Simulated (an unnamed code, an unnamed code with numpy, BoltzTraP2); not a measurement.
# NaAgH2 (invented, alpha-NaFeO2 type): deformation potentials from strained cells, part 2 of 2

What does a small strain do to the gap and valleys of NaAgH2 (invented, alpha-NaFeO2 type)? The cell was relaxed beforehand at this level; its volume lies 29.3 % under that of the starting entry.

unnamed code; DFT LDA, scalar-relativistic, plane waves, PAW.

So far. Step 5 (Strained cell: uniform, -0.5 %): The pressure is 0.92 GPa.

## 7. Strained cell: along x, -0.5 %

The opposite sign, so that central differences cancel the even orders.

The input, input.yaml:

```yaml
crystal:
  lattice:
    - [1.5524653876, 0.9008204115, 5.1437948164]
    - [-1.5524653876, 0.9008204115, 5.1437948164]
    - [0.0, -1.801640823, 5.1437948164]
  atoms:
    - { symbol: Na, position: [1.0, 0.0, 0.0] }
    - { symbol: Ag, position: [0.5, 0.5, 0.5] }
    - { symbol: H, position: [0.2369055112, 0.2369055112, 0.2369055112] }
    - { symbol: H, position: [0.7630944888, 0.7630944888, 0.7630944888] }
kpoints:
  mp_grid: { grid: [9, 9, 9] }
hamiltonian:
  xc: lda
scf:
  occupations: { method: gaussian, width: 0.01 }
  n_extra_bands: 7
output:
  forces: true
  stress: true
  eigenvalues: true
  eigenstates:
    kpoints:
      - [-0.12981253, 0.398079245, 0.397960956]
      - [-0.12981253, 0.397960956, 0.398079245]
      - [0.398079245, -0.12981253, 0.397960956]
      - [0.397960956, -0.12981253, 0.398079245]
      - [0.398079245, 0.397960956, -0.12981253]
      - [0.397960956, 0.398079245, -0.12981253]
      - [-0.016719913, -0.375397291, 0.349542987]
      - [-0.016719913, 0.349542987, -0.375397291]
      - [-0.375397291, -0.016719913, 0.349542987]
      - [0.349542987, -0.016719913, -0.375397291]
      - [-0.375397291, 0.349542987, -0.016719913]
      - [0.349542987, -0.375397291, -0.016719913]
      - [0.0, 0.0, 0.0]
      - [0.000486626, -0.255619087, 0.256208003]
      - [0.000486626, 0.256208003, -0.255619087]
      - [-0.255619087, 0.000486626, 0.256208003]
      - [0.256208003, 0.000486626, -0.255619087]
      - [-0.255619087, 0.256208003, 0.000486626]
      - [0.256208003, -0.255619087, 0.000486626]
  write_potential: true
  volumetric_format: npy
relax:
  adjacent_minimum: "off"
  f_tol: 0.002
  max_steps: 30
```

Launch:

```sh
> dft run input.yaml --threads 2 --pin off --max-ram 5120MiB --backend cpu --events-out ev --progress --plain --runs-dir out
```

Numbers of over 12 decimals in the logs are rounded to 6 here.

Output:

```text
[...]
Crystal: 4 atoms, lattice volume = 43.161 Å³
Basis set: ecut = 420 eV, 833 PW (Γ), FFT grids on a1−a2, a2, −a2+a3
Bands: 22, of which v1, the nominal top of the filled ones, is band 15 counted from 1 (14 counted from 0)
Symmetry: 4 space group operations
[...]
k-points: 205 of 729
[...]
--- Relaxed structure (3 steps of the walk, 3 accepted, 0 SCFs on fresh bases) ---
  F+E_penalty+E_count = -8955.71285628 eV   max|allowed force component| = 1.923e-3 eV/Å
  atoms:
    - { symbol: Na, position: [1.000000, -1.1102230246251565e-16, -5.551115123125783e-17] }
    - { symbol: Ag, position: [0.500000, 0.500000, 0.500000] }
    - { symbol: H, position: [0.236329, 0.236329, 0.238752] }
    - { symbol: H, position: [0.763671, 0.763671, 0.761248] }
[key lines of the parts left out:]
SCF converged after 5 iterations
Free energy (F): -8955.712856 eV
Fermi energy:    9.861537 eV
P = ⅓ Tr σ = 0.2923 GPa (2.923 kbar)
```

Elapsed: 4.6 s, on 2 threads of AMD EPYC 9R45, shared host; peak memory 0.52 GiB.

Step by step:

```tsv
step	energy less that of the first step (eV)	largest force component (eV/Å)
1	0.0000	0.0098
2	0.0000	0.0090
3	-0.0001	0.0019
```

Forces are held to the 4 operations that the run works with; a distortion that breaks them can't arise in this run.

The relaxed structure:

```cif
data_structure
_symmetry_space_group_name_H-M 'P 1'
_symmetry_Int_Tables_number 1
_cell_length_a 5.4480
_cell_length_b 5.4480
_cell_length_c 5.4502
_cell_angle_alpha 33.235
_cell_angle_beta 33.235
_cell_angle_gamma 33.113
_cell_volume 43.16
loop_
_atom_site_label
_atom_site_type_symbol
_atom_site_fract_x
_atom_site_fract_y
_atom_site_fract_z
_atom_site_occupancy
Na1 Na 0.00000 0.00000 0.00000 1
Ag2 Ag 0.50000 0.50000 0.50000 1
H3 H 0.23633 0.23633 0.23875 1
H4 H 0.76367 0.76367 0.76125 1
```

From the run's Fermi level; bands 1 to 15 are filled. Levels at the listed points:

```tsv
k1	k2	k3	band 13 (eV)	band 14 (eV)	band 15 (eV)	band 16 (eV)	band 17 (eV)	band 18 (eV)
-0.1298	0.3981	0.398	-4.972	-4.162	-1.081	0.7175	1.679	7.508
-0.1298	0.398	0.3981	-4.972	-4.162	-1.081	0.7175	1.679	7.508
0.3981	-0.1298	0.398	-4.972	-4.162	-1.081	0.7175	1.679	7.508
0.398	-0.1298	0.3981	-4.972	-4.162	-1.081	0.7175	1.679	7.508
0.3981	0.398	-0.1298	-4.963	-4.168	-1.134	0.6821	1.663	7.46
0.398	0.3981	-0.1298	-4.963	-4.168	-1.134	0.6821	1.663	7.46
-0.0167	-0.3754	0.3495	-5.001	-2.202	-1.169	0.7827	2.266	3.957
-0.0167	0.3495	-0.3754	-5	-2.203	-1.167	0.7826	2.268	3.954
-0.3754	-0.0167	0.3495	-5.001	-2.202	-1.169	0.7827	2.266	3.957
0.3495	-0.0167	-0.3754	-5	-2.203	-1.167	0.7826	2.268	3.954
-0.3754	0.3495	-0.0167	-5.002	-2.2	-1.191	0.7759	2.245	3.974
0.3495	-0.3754	-0.0167	-5.002	-2.2	-1.191	0.7759	2.245	3.974
0	0	0	-4.889	-4.732	-4.729	0.9761	8.076	9.159
5.00e-4	-0.2556	0.2562	-5.098	-3.356	-0.7748	2.174	2.916	3.671
5.00e-4	0.2562	-0.2556	-5.098	-3.356	-0.7749	2.174	2.916	3.671
-0.2556	5.00e-4	0.2562	-5.098	-3.356	-0.7748	2.174	2.916	3.671
0.2562	5.00e-4	-0.2556	-5.098	-3.356	-0.7749	2.174	2.916	3.671
-0.2556	0.2562	5.00e-4	-5.094	-3.35	-0.7421	2.143	2.919	3.686
0.2562	-0.2556	5.00e-4	-5.094	-3.35	-0.7421	2.143	2.919	3.686
```

## 8. Strained cell: along z, +0.5 %

A stretch along z gives the potentials and stresses for that axis.

Edit input.yaml of step 7 so:

```diff
@@ -2,5 +2,5 @@
   lattice:
-    - [1.5524653876, 0.9008204115, 5.1437948164]
-    - [-1.5524653876, 0.9008204115, 5.1437948164]
-    - [0.0, -1.801640823, 5.1437948164]
+    - [1.5602667212, 0.9008204115, 5.1695137905]
+    - [-1.5602667212, 0.9008204115, 5.1695137905]
+    - [0.0, -1.801640823, 5.1695137905]
   atoms:
```

Output:

```text
[...]
Crystal: 4 atoms, lattice volume = 43.595 Å³
Basis set: ecut = 420 eV, 833 PW (Γ), FFT grids on a1−a2, a2, −a2+a3
Bands: 22, of which v1, the nominal top of the filled ones, is band 15 counted from 1 (14 counted from 0)
Symmetry: 12 space group operations
[...]
k-points: 85 of 729
[...]
--- Relaxed structure (3 steps of the walk, 3 accepted, 0 SCFs on fresh bases) ---
  F+E_penalty+E_count = -8955.71274515 eV   max|allowed force component| = 1.384e-5 eV/Å
  atoms:
    - { symbol: Na, position: [1.0, 5.551115123125783e-17, -5.551115123125783e-17] }
    - { symbol: Ag, position: [0.5, 0.5, 0.5] }
    - { symbol: H, position: [0.236857, 0.236857, 0.236857] }
    - { symbol: H, position: [0.763143, 0.763143, 0.763143] }
[key lines of the parts left out:]
SCF converged after 4 iterations
Free energy (F): -8955.712745 eV
Fermi energy:    9.724210 eV
P = ⅓ Tr σ = -0.3013 GPa (-3.013 kbar)
```

The job ended after 2.2 s (2 threads; peak memory 0.43 GiB).

From the run's Fermi level; bands 1 to 15 are filled. Levels at the listed points:

```tsv
k1	k2	k3	band 13 (eV)	band 14 (eV)	band 15 (eV)	band 16 (eV)	band 17 (eV)	band 18 (eV)
-0.1298	0.3981	0.398	-4.94	-4.146	-1.096	0.7068	1.672	7.422
-0.1298	0.398	0.3981	-4.94	-4.146	-1.096	0.7068	1.672	7.422
0.3981	-0.1298	0.398	-4.94	-4.146	-1.096	0.7068	1.672	7.422
0.398	-0.1298	0.3981	-4.94	-4.146	-1.096	0.7068	1.672	7.422
0.3981	0.398	-0.1298	-4.94	-4.146	-1.096	0.7068	1.672	7.422
0.398	0.3981	-0.1298	-4.94	-4.146	-1.096	0.7068	1.672	7.422
-0.0167	-0.3754	0.3495	-4.971	-2.19	-1.171	0.78	2.258	3.941
-0.0167	0.3495	-0.3754	-4.971	-2.19	-1.171	0.78	2.258	3.941
-0.3754	-0.0167	0.3495	-4.971	-2.19	-1.171	0.78	2.258	3.941
0.3495	-0.0167	-0.3754	-4.971	-2.19	-1.171	0.78	2.258	3.941
-0.3754	0.3495	-0.0167	-4.971	-2.19	-1.171	0.78	2.258	3.941
0.3495	-0.3754	-0.0167	-4.971	-2.19	-1.171	0.78	2.258	3.941
0	0	0	-4.862	-4.705	-4.705	0.9397	8.041	9.095
5.00e-4	-0.2556	0.2562	-5.064	-3.338	-0.7627	2.151	2.914	3.66
5.00e-4	0.2562	-0.2556	-5.064	-3.338	-0.7627	2.151	2.914	3.66
-0.2556	5.00e-4	0.2562	-5.064	-3.338	-0.7627	2.151	2.914	3.66
0.2562	5.00e-4	-0.2556	-5.064	-3.338	-0.7627	2.151	2.914	3.66
-0.2556	0.2562	5.00e-4	-5.064	-3.338	-0.7627	2.151	2.914	3.66
0.2562	-0.2556	5.00e-4	-5.064	-3.338	-0.7627	2.151	2.914	3.66
```

## 9. Strained cell: along z, -0.5 %

The opposite sign, so that central differences cancel the even orders.

Edit input.yaml of step 8 so:

```diff
@@ -2,5 +2,5 @@
   lattice:
-    - [1.5602667212, 0.9008204115, 5.1695137905]
-    - [-1.5602667212, 0.9008204115, 5.1695137905]
-    - [0.0, -1.801640823, 5.1695137905]
+    - [1.5602667212, 0.9008204115, 5.1180758423]
+    - [-1.5602667212, 0.9008204115, 5.1180758423]
+    - [0.0, -1.801640823, 5.1180758423]
   atoms:
```

Output:

```text
[...]
Crystal: 4 atoms, lattice volume = 43.161 Å³
Basis set: ecut = 420 eV, 833 PW (Γ), FFT grids on a1−a2, a2, −a2+a3
Bands: 22, of which v1, the nominal top of the filled ones, is band 15 counted from 1 (14 counted from 0)
Symmetry: 12 space group operations
[...]
k-points: 85 of 729
[...]
--- Relaxed structure (3 steps of the walk, 3 accepted, 0 SCFs on fresh bases) ---
  F+E_penalty+E_count = -8955.71273176 eV   max|allowed force component| = 1.381e-5 eV/Å
  atoms:
    - { symbol: Na, position: [1.0, 0.0, -5.551115123125783e-17] }
    - { symbol: Ag, position: [0.5, 0.5, 0.5] }
    - { symbol: H, position: [0.236958, 0.236958, 0.236958] }
    - { symbol: H, position: [0.763042, 0.763042, 0.763042] }
[key lines of the parts left out:]
SCF converged after 5 iterations
Free energy (F): -8955.712732 eV
Fermi energy:    9.842404 eV
P = ⅓ Tr σ = 0.3075 GPa (3.075 kbar)
```

The job ended after 2.3 s (2 threads; peak memory 0.44 GiB; 4.2 s of CPU time).

From the run's Fermi level; bands 1 to 15 are filled. Levels at the listed points:

```tsv
k1	k2	k3	band 13 (eV)	band 14 (eV)	band 15 (eV)	band 16 (eV)	band 17 (eV)	band 18 (eV)
-0.1298	0.3981	0.398	-4.962	-4.164	-1.093	0.7052	1.696	7.565
-0.1298	0.398	0.3981	-4.962	-4.164	-1.093	0.7052	1.696	7.565
0.3981	-0.1298	0.398	-4.962	-4.164	-1.093	0.7052	1.696	7.565
0.398	-0.1298	0.3981	-4.962	-4.164	-1.093	0.7052	1.696	7.565
0.3981	0.398	-0.1298	-4.962	-4.164	-1.093	0.7052	1.696	7.565
0.398	0.3981	-0.1298	-4.962	-4.164	-1.093	0.7052	1.696	7.565
-0.0167	-0.3754	0.3495	-4.991	-2.201	-1.171	0.756	2.268	3.966
-0.0167	0.3495	-0.3754	-4.991	-2.201	-1.171	0.756	2.268	3.966
-0.3754	-0.0167	0.3495	-4.991	-2.201	-1.171	0.756	2.268	3.966
0.3495	-0.0167	-0.3754	-4.991	-2.201	-1.171	0.756	2.268	3.966
-0.3754	0.3495	-0.0167	-4.991	-2.201	-1.171	0.756	2.268	3.966
0.3495	-0.3754	-0.0167	-4.991	-2.201	-1.171	0.756	2.268	3.966
0	0	0	-4.827	-4.726	-4.726	1.063	8.026	9.182
5.00e-4	-0.2556	0.2562	-5.086	-3.356	-0.7461	2.142	2.927	3.721
5.00e-4	0.2562	-0.2556	-5.086	-3.356	-0.7461	2.142	2.927	3.721
-0.2556	5.00e-4	0.2562	-5.086	-3.356	-0.7461	2.142	2.927	3.721
0.2562	5.00e-4	-0.2556	-5.086	-3.356	-0.7461	2.142	2.927	3.721
-0.2556	0.2562	5.00e-4	-5.086	-3.356	-0.7461	2.142	2.927	3.721
0.2562	-0.2556	5.00e-4	-5.086	-3.356	-0.7461	2.142	2.927	3.721
```

## 10. Deformation potentials

Levels of different cells share no zero. Differences between bands need none; single edges are taken against a deep semicore band.

This step: DFT LDA, scalar-relativistic, plane waves, PAW (unnamed code with numpy post-processing).

This step gave:

* modulus for uniform scaling (Voigt): 59.4 GPa
* conduction volume potential: -3.183 eV, from the deepest semicore band
* valence volume potential: -2.691 eV, from the deepest semicore band
* longitudinal constants: 75.4, 75.4, 110.7 GPa, along x, y and z of the run's Cartesian frame, ions relaxed
* effective acoustic potentials: 3.78, 3.54 eV, electrons and holes, as the scattering model takes them: the volume part, with a shear part where a uniaxial potential or b and d were obtained; below cubic symmetry the r.m.s. over the strain directions that were run, each counted once
* bulk modulus: 59.4 GPa
* volume deformation potential of the gap: -0.492 eV, dE_gap/dlnV
* pressure coefficient of the gap: 9.5 meV/GPa

Central differences at +-0.005; hydro per unit volume strain; mean over a degenerate set; potential at the nuclei: smooth potential under a Gaussian of 0.2 Å, mean over atoms; neither reference gives absolute potentials. Deformation, by row:

```tsv
strain	band	point	kx (Å⁻¹)	ky (Å⁻¹)	kz (Å⁻¹)	dE/d(strain), from the electrostatic potential at the nuclei (eV)	the same from the deepest semicore band (eV)	lowest branch less the mean (eV)	highest branch less the mean (eV)
hydro	conduction	(0.13,0.6,0.6)	0.951	0.549	-0.543	-	-3.183	-	-
hydro	conduction	(0.02,0.38,0.65)	0.722	1.056	-0.425	-	-4.011	-	-
hydro	conduction	Γ	0	0	0	-	-4.075	-	-
hydro	valence	Γ-S_0 0.74	0.516	-0.892	0	-	-2.691	-	-
xx	conduction	(0.13,0.6,0.6)	0.951	0.549	-0.543	-	-6.311	-	-
xx	conduction	(0.13,0.6,0.6)	0	-1.098	-0.543	-	0.571	-	-
xx	conduction	(0.02,0.38,0.65)	0.722	1.056	-0.425	-	-6.853	-	-
xx	conduction	(0.02,0.38,0.65)	1.276	0.097	-0.425	-	-6.824	-	-
xx	conduction	(0.02,0.38,0.65)	0.554	-1.154	-0.425	-	-5.563	-	-
xx	conduction	Γ	0	0	0	-	0.918	-	-
xx	valence	Γ-S_0 0.74	0.516	-0.892	0	-	-0.012	-	-
xx	valence	Γ-S_0 0.74	-0.515	0.893	0	-	0.006	-	-
xx	valence	Γ-S_0 0.74	-1.031	0	0	-	-6.608	-	-
zz	conduction	(0.13,0.6,0.6)	0.951	0.549	-0.543	-	-1.409	-	-
zz	conduction	(0.02,0.38,0.65)	0.722	1.056	-0.425	-	0.826	-	-
zz	conduction	Γ	0	0	0	-	-13.93	-	-
zz	valence	Γ-S_0 0.74	0.516	-0.892	0	-	-3.232	-	-
```

One per cent more volume, by uniform scaling, moves the gap of 1.46 eV by -5 meV.

## 11. Results

| Quantity | Value |
| --- | --- |
| modulus for uniform scaling (Voigt) | 59.4 GPa |
| conduction volume potential | -3.183 eV, from the deepest semicore band |
| valence volume potential | -2.691 eV, from the deepest semicore band |
| longitudinal constants | 75.4, 75.4, 110.7 GPa, along x, y and z of the run's Cartesian frame, ions relaxed |
| effective acoustic potentials | 3.78, 3.54 eV, electrons and holes, as the scattering model takes them: the volume part, with a shear part where a uniaxial potential or b and d were obtained; below cubic symmetry the r.m.s. over the strain directions that were run, each counted once |
| bulk modulus | 59.4 GPa |
| volume deformation potential of the gap | -0.492 eV, dE_gap/dlnV |
| pressure coefficient of the gap | 9.5 meV/GPa |

In words: The gap changes by -0.49 eV per unit of uniform volume strain, and by 10 meV per GPa of hydrostatic pressure. Uniform shrinking of the cell opens the gap. Differences between bands need no reference. Shifts of a single edge depend on the reference, and the one used here is not absolute. Spin–orbit coupling is left out, which can shift and split bands of the heavier elements. The structure was built on a prototype and is not known to exist; its stability against other structures was not tested. A zone-centre mode is imaginary: this structure is unstable and would distort. A valley off the symmetry points is so flat that its masses mean little at room temperature. Below cubic symmetry pressure strains the axes unequally, so the pressure coefficient is built from the potentials along the axes and differs from −a/B.

[Launcher and loader lines and one remark on files are left out of these logs.]

[Logs are printed without paths, hosts, clocks, repeated set-up lines and the standing remarks that a program may print on its own settings, such as how far it seeks lower states.]

[Hosts, paths, dates, database ids (printed as entryN), source tags and the programs' standing remarks are cut or masked in the printed files.]
